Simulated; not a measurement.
Records of electronic-structure calculations.

### 1T-ZnBr2 bilayer (AB) in a perpendicular field

The cell holds 6 atoms: 4 Br and 2 Zn. Cell: a = 3.745 Å, b = 3.745 Å, c = 27.242 Å, α = 90.0°, β = 90.0°, γ = 120.0°. Regions: layer 1: 1T-ZnBr2, 3 atoms (2 Br and 1 Zn); layer 2: 1T-ZnBr2, 3 atoms (2 Br and 1 Zn). Vacuum lies along c.

```xyz
6
Lattice="3.7448 0.0000 0.0000 -1.8724 3.2431 0.0000 0.0000 0.0000 27.2419" Properties=species:S:1:pos:R:3
Br    1.8724    1.0810    9.0000
Zn    0.0000    0.0000   10.4919
Br    0.0000    2.1621   11.9789
Br    0.0000    0.0000   15.2630
Zn    0.0000    2.1621   16.7500
Br    1.8724    1.0810   18.2419
```

```
method                                        : plane-wave DFT, PBE-D3(BJ), built-in PAW (and 3 further levels or steps)
program                                       : unnamed code
settings of one run                           : cutoff 420 eV, 18×18×1 k-mesh, smearing width 0.05 eV, 2 layers, stack 1T-ZnBr2 bilayer (AB), PAW set soft 2
cost                                          : 13 runs, 8 min in all on 4 threads of Arm Neoverse V1, shared host (the runs of this entry)
notes                                         : The program’s warnings: xc potential rough in thin density. Semilocal functionals give gaps that are too small, and excitons are not included. The field series itself is without spin-orbit coupling.
gap without field                             : 3.30 eV
ionisation energy, upper face                 : 6.97 eV
electron affinity, upper face                 : 3.67 eV
equivalent conductor thickness, atoms held    : 9.17 Å
equivalent conductor thickness, atoms relaxed : 9.81 Å
```

The induced dipole equals that of a perfect conductor 9.17 Å thick, while the outer atoms lie 9.24 Å apart; an out-of-plane ε follows only once a thickness t is chosen, by 1 − 1/ε = 9.17 Å / t. The gap goes from 3.30 eV to 3.00 eV at -0.25 V/Å. In a field the lowest empty level of a wide-gap layer can be a state in the vacuum, whose place depends on the cell.

[Logs are printed without paths, hosts, clocks, repeated set-up lines and the standing remarks that a program may print on its own settings, such as how far it seeks lower states.]

[Hosts, paths, dates, database ids (printed as entryN), source tags and the programs' standing remarks are cut or masked in the printed files.]

[Maps of the electrostatic potential energy from the program leave out the sawtooth potential of an applied field or a dipole correction, so their vacuum need not be flat; planar profiles and work functions include it.]
